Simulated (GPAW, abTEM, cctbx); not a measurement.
# CdAg: the scripts behind a bonding study

Short scripts, each with its output. The structure was built from the caesium chloride structure type, with a starting volume within about 10 % of a database entry's, and then relaxed; it need not be the stable form.

## Step 1: Build the all-electron density and subtract free atoms

```text
cell
1.0
     3.384425720    0.000000000    0.000000000
     0.000000000    3.384425720    0.000000000
     0.000000000    0.000000000    3.384425720
Cd Ag
1 1
Direct
0.000000000 0.000000000 0.000000000
0.500000000 0.500000000 0.500000000
```

```python
import numpy as np
from ase.io import read
from ase.units import Bohr
from gpaw import GPAW, PW, FermiDirac
from gpaw.calculator import GPAW as OldGPAW
from gpaw.mpi import serial_comm, world
from scipy.special import erfc
from scipy.spatial import cKDTree

atoms = read("cell.vasp")
atoms.calc = GPAW(mode=PW(450), xc="PBE", kpts={"size": (7, 7, 7), "gamma": True},
                 occupations=FermiDirac(0.1), maxiter=120, symmetry={"tolerance": 1e-5}, txt="scf.txt")
atoms.get_potential_energy()
rho = atoms.calc.get_all_electron_density(gridrefinement=2)
moments = atoms.get_magnetic_moments() if atoms.calc.get_number_of_spins() == 2 else np.zeros(len(atoms))
total = atoms.get_magnetic_moment() if moments.any() else 0.0
if world.rank == 0:
    free = OldGPAW(mode=PW(450), xc="PBE", txt=None, communicator=serial_comm)
    neutral = atoms.copy()
    neutral.set_initial_magnetic_moments(None)
    free.initialize(neutral)
    free.set_positions(neutral)
    drho = rho - free.get_all_electron_density(gridrefinement=2)
    # GPAW starts from confined atoms: exchange their smooth part for that of the datasets' free atoms
    h = np.stack(np.meshgrid(*[np.fft.fftfreq(n, 1 / n) for n in drho.shape], indexing="ij"), -1)
    gabs = np.linalg.norm(h @ atoms.cell.reciprocal(), axis=-1)
    tails = np.fft.fftn(free.get_pseudo_density(gridrefinement=2))
    g, form, v0 = np.linspace(0, gabs.max(), 1500), {}, 0
    for e in set(atoms.symbols):
        idx = atoms.symbols.search(e)
        d = free.setups[idx[0]].data
        r, w = d.rgd.r_g * Bohr, d.rgd.r_g**2 * d.rgd.dr_g
        j0 = np.sinc(2 * g[:, None] * r)
        smooth = sum(f * p**2 for f, p in zip(d.f_j, d.phit_jg)) + np.sqrt(4 * np.pi) * d.nct_g
        full = sum(f * p**2 for f, p in zip(d.f_j, d.phi_jg)) + np.sqrt(4 * np.pi) * d.nc_g
        phase = sum(np.exp(-2j * np.pi * h @ s) for s in atoms.get_scaled_positions()[idx])
        tails -= np.interp(gabs, g, j0 @ (smooth * w)) * phase * drho.size / atoms.get_volume()
        form[e] = j0 @ (full * w)
        v0 += 2 * np.pi / 3 * 14.3996 * (full * w * r**2).sum() * len(idx)  # V A^3
    tails *= 0.5 * erfc((gabs - 1.8) / 0.25)  # the tails differ at long wavelengths alone
    drho += np.fft.ifftn(tails).real  # crystal minus superposed spherical free atoms
    np.save("drho.npy", drho)
    dv = atoms.get_volume() / drho.size
    print("grid", drho.shape, " electrons %.3f" % (rho.sum() * dv), " moved by bonding %.3f e" % (abs(drho).sum() * dv / 2))
    pts = np.indices(drho.shape).reshape(3, -1).T / drho.shape @ atoms.cell
    shifts = (np.indices((3, 3, 3)).reshape(3, -1).T - 1) @ atoms.cell
    images = (atoms.positions[None] + shifts[:, None]).reshape(-1, 3)
    dist, idx = cKDTree(images).query(pts, k=4)
    out = drho.ravel()[dist[:, 0] > 0.5]
    print("deformation density beyond 0.5 A of the nuclei: max %.3f, min %.3f e/A^3" % (out.max(), out.min()))
    tie = dist < dist[:, :1] + 1e-4
    q = -np.bincount((idx % len(atoms))[tie], (drho.ravel()[:, None] / tie.sum(1, keepdims=True) * tie)[tie], len(atoms)) * dv
    print("atom        x       y       z   Voronoi charge  moment")
    for a, s, c, m in zip(atoms, atoms.get_scaled_positions(), q, moments):
        print("%-2s%-3d %7.4f %7.4f %7.4f %10.3f %10.2f" % (a.symbol, a.index + 1, *s, c, m))
    np.savez("free.npz", g=g, **form)
    print("mean inner potential of superposed free atoms %.3f V" % (v0 / atoms.get_volume()))
    print("total magnetic moment %.3f muB" % total)
```

```console
$ OMP_NUM_THREADS=1 gpaw python run.py > gpaw.log
```

```text
grid (36, 36, 36)  electrons 95.000  moved by bonding 0.428 e
deformation density beyond 0.5 A of the nuclei: max 0.025, min -0.091 e/A^3
atom        x       y       z   Voronoi charge  moment
Cd1    0.0000  0.0000  0.0000      0.059       0.00
Ag2    0.5000  0.5000  0.5000     -0.059       0.00
mean inner potential of superposed free atoms 21.572 V
total magnetic moment 0.000 muB
```

Time: 23 s on 1 core of Intel(R) Xeon(R) Processor @ 2.80GHz (Skylake/Cascade Lake) (shared host), peak memory 0.26 GiB.

## Step 2: Fourier-transform the difference

```python
from cctbx import adptbx, crystal, miller, xray
from cctbx.eltbx import tiny_pse
import numpy as np

cs = crystal.symmetry(unit_cell=(3.3844, 3.3844, 3.3844, 90, 90, 90), space_group_symbol='Hall: -P 4 2 3')  # Pm-3m
atoms = [  # label, site, U (iso, or U11 U22 U33 U12 U13 U23 in A^2), occupancy
    ("Cd1", (0, 0, 0), 0.0000, 1),
    ("Ag1", (0.5, 0.5, 0.5), 0.0000, 1),
]
xs = xray.structure(crystal_symmetry=cs)
for label, site, u, occ in atoms:
    u = adptbx.u_cif_as_u_star(cs.unit_cell(), u) if isinstance(u, tuple) else u
    xs.add_scatterer(xray.scatterer(label, site=site, u=u, occupancy=occ))
xs.scattering_type_registry(table="wk1995")
drho = np.load("drho.npy")
T = np.array([[1, 0, 0], [0, 1, 0], [0, 0, 1]])  # conventional axes in terms of the primitive ones
dF = np.fft.ifftn(drho) * 38.76635  # electrons a conventional cell, indexed by primitive hkl
ms = miller.build_set(cs, anomalous_flag=False, d_min=0.9).sort("resolution")
iam = ms.structure_factors_from_scatterers(xs, algorithm="direct").f_calc()
p1 = xs.expand_to_p1()
z = np.array([tiny_pse.table(sc.scattering_type).atomic_number() for sc in p1.scatterers()])
x = np.array(p1.sites_frac())
free = np.load("free.npz")
print("static structure factors of the conventional cell: F in electrons, V (Mott-Bethe) in volts")
print("   h  k  l      d  |F| table  |F| free   |F| DFT   change   |V| free  |V| DFT  change %")
for h, d, table in list(zip(ms.indices(), ms.d_spacings().data(), iam.data()))[:16]:
    df = dF[tuple(np.rint(np.linalg.solve(T, h)).astype(int))]
    phase = np.exp(2j * np.pi * x @ h)
    f = sum(np.interp(1 / d, free["g"], free[sc.scattering_type]) * p for sc, p in zip(p1.scatterers(), phase))
    fz = (z * phase).sum()
    c = 14.3996 * d * d / (np.pi * cs.unit_cell().volume())
    v0, v1 = abs(fz - f) * c, abs(fz - f - df) * c
    print("%4d%3d%3d %7.4f %9.3f %9.3f %9.3f %8.3f %9.3f %8.3f %8s" % (h + (d, abs(table), abs(f), abs(f + df), abs(f + df) - abs(f), v0, v1, "%.1f" % (100 * (v1 / v0 - 1)) if v0 > 0.02 else "-")))
```

```console
$ python run.py
```

```text
static structure factors of the conventional cell: F in electrons, V (Mott-Bethe) in volts
   h  k  l      d  |F| table  |F| free   |F| DFT   change   |V| free  |V| DFT  change %
   0  1  0  3.3844     0.767     0.819     0.811   -0.009     0.245    0.257      4.9
   0  1  1  2.3931    76.016    75.892    75.662   -0.231    12.939   13.095      1.2
   1  1  1  1.9540     0.819     0.818     0.893    0.075     0.082    0.048    -41.4
   0  2  0  1.6922    66.147    66.062    66.048   -0.014     9.798    9.802      0.0
   0  2  1  1.5135     0.827     0.807     0.853    0.046     0.052    0.040    -23.8
   1  2  1  1.3817    59.533    59.515    59.589    0.074     8.010    7.993     -0.2
   0  2  2  1.1966    54.727    54.768    54.843    0.074     6.811    6.798     -0.2
   1  2  2  1.1281     0.699     0.684     0.687    0.003     0.048    0.047     -0.9
   0  3  0  1.1281     0.699     0.684     0.681   -0.003     0.048    0.048      1.0
   0  3  1  1.0702    51.080    51.160    51.212    0.052     5.937    5.930     -0.1
   1  3  1  1.0204     0.620     0.613     0.605   -0.008     0.048    0.049      2.2
   2  2  2  0.9770    48.231    48.324    48.342    0.018     5.268    5.266     -0.0
   0  3  2  0.9387     0.549     0.549     0.539   -0.010     0.047    0.048      2.3
   1  3  2  0.9045    45.949    46.032    46.041    0.009     4.737    4.736     -0.0
```

Time: 0.59 s.

## Step 3: Rock the beam across one reflection

```python
import abtem
import numpy as np
from ase.build import make_supercell
from ase.io import read

abtem.config.set({"dask.lazy": False, "fft": "fftw", "diagnostics.progress_bar": False})
M = [[0, 0, 1], [1, -1, 0], [1, 1, 0]]  # rows: x, y and beam direction in the primitive cell's axes
unit = make_supercell(read("cell.vasp"), M)
unit.set_cell(list(unit.cell.lengths()) + [90, 90, 90], scale_atoms=True)
unit.positions[:, 2] += 1.1966  # keeps atomic planes off the slice boundaries
unit.wrap()
slab = unit * (1, 1, 188)
print(slab.get_chemical_formula(), "| box %.2f x %.2f x %.2f A" % tuple(slab.cell.lengths()))

# change of the potential by bonding, from the DFT deformation density (Poisson's equation term by term)
drho = np.load("drho.npy")
prim = read("cell.vasp")
h = np.stack(np.meshgrid(*[np.fft.fftfreq(n, 1 / n) for n in drho.shape], indexing="ij"), -1).reshape(-1, 3).astype(int)
g2 = ((h @ prim.cell.reciprocal()) ** 2).sum(1)
keep = (g2 > 0) & (g2 < 2.5**2)
shape = (76, 107, 28)
vg = np.zeros(shape, complex)
hm = h[keep] @ np.array(M).T
move = np.exp(-2j * np.pi * hm[:, 2] * (1.1966 / unit.cell[2, 2] - 0.5 / shape[2]))  # the same shift, sampled at mid-points
vg[tuple(hm.T % np.array(shape)[:, None])] = -14.3996 / np.pi * (np.fft.fftn(drho).ravel() / drho.size)[keep] / g2[keep] * move
dV = np.fft.ifftn(vg).real * vg.size
dV = dV.reshape(76, 107, 2, 14).mean(3) * unit.cell[2, 2] / 2  # V A, projected in each slice
dV = np.tile(dV.transpose(2, 0, 1), (188, 1, 1))


def build(atoms):
    p = abtem.Potential(atoms, gpts=(76, 107), slice_thickness=[slab.cell[2, 2] / 376] * 376,
                        parametrization="lobato", projection="infinite", exit_planes=94).build()
    p.array[:] += BONDING * dV
    return p


def potentials():
    yield build(slab)  # atoms at rest


for label, BONDING in (("IAM", 0.0), ("DFT", 1.0)):
    print("=====", label)
    potential = build(slab)
    print("grid", potential.gpts, "slices", potential.num_slices)
    thickness = potential.exit_thicknesses
    h = np.array(M) @ np.linalg.solve(np.array([[1, 0, 0], [0, 1, 0], [0, 0, 1]]), [1, -1, 0])
    ix, iy = round(h[0]) * 1, round(h[1]) * 1
    gxy = h[:2] / unit.cell.lengths()[:2]
    along = gxy / np.hypot(*gxy)
    across = np.array([-along[1], along[0]])
    bragg = 500 * abtem.PlaneWave(energy=200000).wavelength * np.hypot(*gxy)
    print("Bragg angle %.3f mrad; beam tilted 37 mrad off the zone axis across the row" % bragg)
    print("dark-field intensity of 1 -1 0 against tilt along the row, in Bragg angles")
    print("  t (A)" + "".join("%8.2f" % s for s in [0.2, 0.4, 0.6, 0.8, 1.0, 1.2, 1.4, 1.6, 1.8, 2.0, 2.2, 2.4, 2.6]))
    rows = []
    row = [(n * ix, n * iy) for n in range(-8, 9)]
    for s in [0.2, 0.4, 0.6, 0.8, 1.0, 1.2, 1.4, 1.6, 1.8, 2.0, 2.2, 2.4, 2.6]:
        tilt = -s * bragg * along + 37 * across
        dp = abtem.PlaneWave(energy=200000, tilt=tuple(tilt)).multislice(potential).diffraction_patterns(max_angle="valid").array
        rows.append(dp[:, dp.shape[1] // 2 + ix, dp.shape[2] // 2 + iy])
        if s == 1.0:
            cx, cy = dp.shape[1] // 2, dp.shape[2] // 2
            share = sum(dp[:, cx + i, cy + j] for i, j in row if abs(i) < cx and abs(j) < cy) / dp.sum(axis=(1, 2))
            total = dp.sum(axis=(1, 2))
    for t, a in list(zip(thickness, np.array(rows).T))[1:]:
        print("%7.1f" % t + "".join("%8.4f" % v for v in a))
    print("at the Bragg tilt, share in the row:", share[1:].round(3).tolist(), "total:", total[1:].round(3).tolist())
```

```console
$ python run.py
```

```text
Ag376Cd376 | box 3.38 x 4.79 x 899.82 A
===== IAM
grid (76, 107) slices 376
Bragg angle 5.240 mrad; beam tilted 37 mrad off the zone axis across the row
dark-field intensity of 1 -1 0 against tilt along the row, in Bragg angles
  t (A)    0.20    0.40    0.60    0.80    1.00    1.20    1.40    1.60    1.80    2.00    2.20    2.40    2.60
  225.0  0.0126  0.0911  0.2459  0.4146  0.4851  0.4144  0.2458  0.0913  0.0127  0.0015  0.0296  0.0816  0.1284
  449.9  0.0257  0.1177  0.2021  0.4798  0.5266  0.4790  0.2018  0.1184  0.0257  0.0164  0.0164  0.2116  0.0437
  674.9  0.0622  0.1962  0.0851  0.0737  0.0451  0.0734  0.0851  0.1974  0.0623  0.0381  0.0147  0.1247  0.1565
  899.8  0.0889  0.1508  0.3693  0.2788  0.1670  0.2794  0.3703  0.1504  0.0890  0.0602  0.0350  0.0595  0.1320
at the Bragg tilt, share in the row: [0.7940000295639038, 0.7360000014305115, 0.7239999771118164, 0.7059999704360962] total: [0.9919999837875366, 0.972000002861023, 0.9629999995231628, 0.9599999785423279]
===== DFT
grid (76, 107) slices 376
Bragg angle 5.240 mrad; beam tilted 37 mrad off the zone axis across the row
dark-field intensity of 1 -1 0 against tilt along the row, in Bragg angles
  t (A)    0.20    0.40    0.60    0.80    1.00    1.20    1.40    1.60    1.80    2.00    2.20    2.40    2.60
  225.0  0.0091  0.0821  0.2323  0.3985  0.4687  0.3983  0.2323  0.0823  0.0091  0.0029  0.0347  0.0894  0.1376
  449.9  0.0190  0.1061  0.2033  0.4927  0.5406  0.4919  0.2030  0.1068  0.0191  0.0238  0.0224  0.2239  0.0461
  674.9  0.0496  0.1836  0.0793  0.0926  0.0590  0.0922  0.0792  0.1847  0.0498  0.0488  0.0204  0.1272  0.1649
  899.8  0.0759  0.1543  0.3514  0.2339  0.1309  0.2345  0.3523  0.1539  0.0760  0.0683  0.0404  0.0596  0.1403
at the Bragg tilt, share in the row: [0.7910000085830688, 0.7379999756813049, 0.722000002861023, 0.7120000123977661] total: [0.9919999837875366, 0.9710000157356262, 0.9629999995231628, 0.9599999785423279]
```

Time: 57 s.

## Step 4: Get the inner potential from a slab

```python
import numpy as np
from ase.io import read
from ase.units import Bohr
from gpaw import GPAW, PW, FermiDirac
from gpaw.calculator import GPAW as OldGPAW
from gpaw.mpi import serial_comm, world
from scipy.special import erfc
from ase.build import make_supercell

M = [[0, 1, 0], [-1, 0, 0], [0, 0, 1]]  # rows: x, y and surface normal in the primitive cell's axes
unit = make_supercell(read("cell.vasp"), M)
unit.set_cell(list(unit.cell.lengths()) + [90, 90, 90], scale_atoms=True)
unit.positions[:, 2] -= 2.5372
unit.wrap()
atoms = unit * (1, 1, 3)
thickness = atoms.cell[2, 2]
atoms.center(vacuum=6, axis=2)
atoms.pbc = (True, True, False)
atoms.calc = GPAW(mode=PW(450), xc="PBE", kpts={"size": (5, 5, 1), "gamma": True},
                 occupations=FermiDirac(0.1), maxiter=120, symmetry={"tolerance": 1e-5}, poissonsolver={"dipolelayer": "xy"}, txt="slab.txt")
atoms.get_potential_energy()
rho = atoms.calc.get_all_electron_density(gridrefinement=2)
v = atoms.calc.get_electrostatic_potential().mean(axis=(0, 1))
ef = atoms.calc.get_fermi_level()
if world.rank == 0:
    free = OldGPAW(mode=PW(450), xc="PBE", txt=None, communicator=serial_comm)
    neutral = atoms.copy()
    neutral.set_initial_magnetic_moments(None)
    free.initialize(neutral)
    free.set_positions(neutral)
    drho = rho - free.get_all_electron_density(gridrefinement=2)
    # GPAW starts from confined atoms: exchange their smooth part for that of the datasets' free atoms
    h = np.stack(np.meshgrid(*[np.fft.fftfreq(n, 1 / n) for n in drho.shape], indexing="ij"), -1)
    gabs = np.linalg.norm(h @ atoms.cell.reciprocal(), axis=-1)
    tails = np.fft.fftn(free.get_pseudo_density(gridrefinement=2))
    g, form, v0 = np.linspace(0, gabs.max(), 1500), {}, 0
    for e in set(atoms.symbols):
        idx = atoms.symbols.search(e)
        d = free.setups[idx[0]].data
        r, w = d.rgd.r_g * Bohr, d.rgd.r_g**2 * d.rgd.dr_g
        j0 = np.sinc(2 * g[:, None] * r)
        smooth = sum(f * p**2 for f, p in zip(d.f_j, d.phit_jg)) + np.sqrt(4 * np.pi) * d.nct_g
        full = sum(f * p**2 for f, p in zip(d.f_j, d.phi_jg)) + np.sqrt(4 * np.pi) * d.nc_g
        phase = sum(np.exp(-2j * np.pi * h @ s) for s in atoms.get_scaled_positions()[idx])
        tails -= np.interp(gabs, g, j0 @ (smooth * w)) * phase * drho.size / atoms.get_volume()
        form[e] = j0 @ (full * w)
        v0 += 2 * np.pi / 3 * 14.3996 * (full * w * r**2).sum() * len(idx)  # V A^3
    tails *= 0.5 * erfc((gabs - 1.8) / 0.25)  # the tails differ at long wavelengths alone
    drho += np.fft.ifftn(tails).real  # crystal minus superposed spherical free atoms
    n = drho.mean(axis=(0, 1))
    dz = atoms.cell[2, 2] / len(n)
    dV = 180.951 * np.cumsum(np.cumsum(n)) * dz**2  # V; d2V/dz2 = e n / eps0, zero in the vacuum below
    step = dV[-1]
    print(atoms.get_chemical_formula(), "| slab of %.3f A, cell height %.2f A" % (thickness, atoms.cell[2, 2]))
    print("vacuum step across the slab %.3f V" % step)
    print("Fermi level below the vacuum: %.2f eV (bottom), %.2f eV (top)" % (v[3] - ef, v[-4] - ef))
    inside = np.arange(len(n)) * dz
    ramp = np.clip((inside - atoms.cell[2, 2] / 2) / thickness + 0.5, 0, 1) * step
    print("change of the mean inner potential by bonding %.3f V" % ((dV - ramp).sum() * dz / thickness))
    np.save("profile.npy", np.c_[inside, n, dV])
```

```console
$ OMP_NUM_THREADS=1 gpaw python run.py > gpaw.log
```

```text
Ag3Cd3 | slab of 10.153 A, cell height 20.46 A
vacuum step across the slab -0.315 V
Fermi level below the vacuum: 3.76 eV (bottom), 4.03 eV (top)
change of the mean inner potential by bonding -0.572 V
```

Time: 98 s.

[Outputs are excerpts: Python notices, other lines and further rows are left out; steps that failed or that the build refused (PBEsol, TPSS) are not shown.]

[Logs are printed without paths, hosts, clocks, repeated set-up lines and the standing remarks that a program may print on its own settings, such as how far it seeks lower states.]
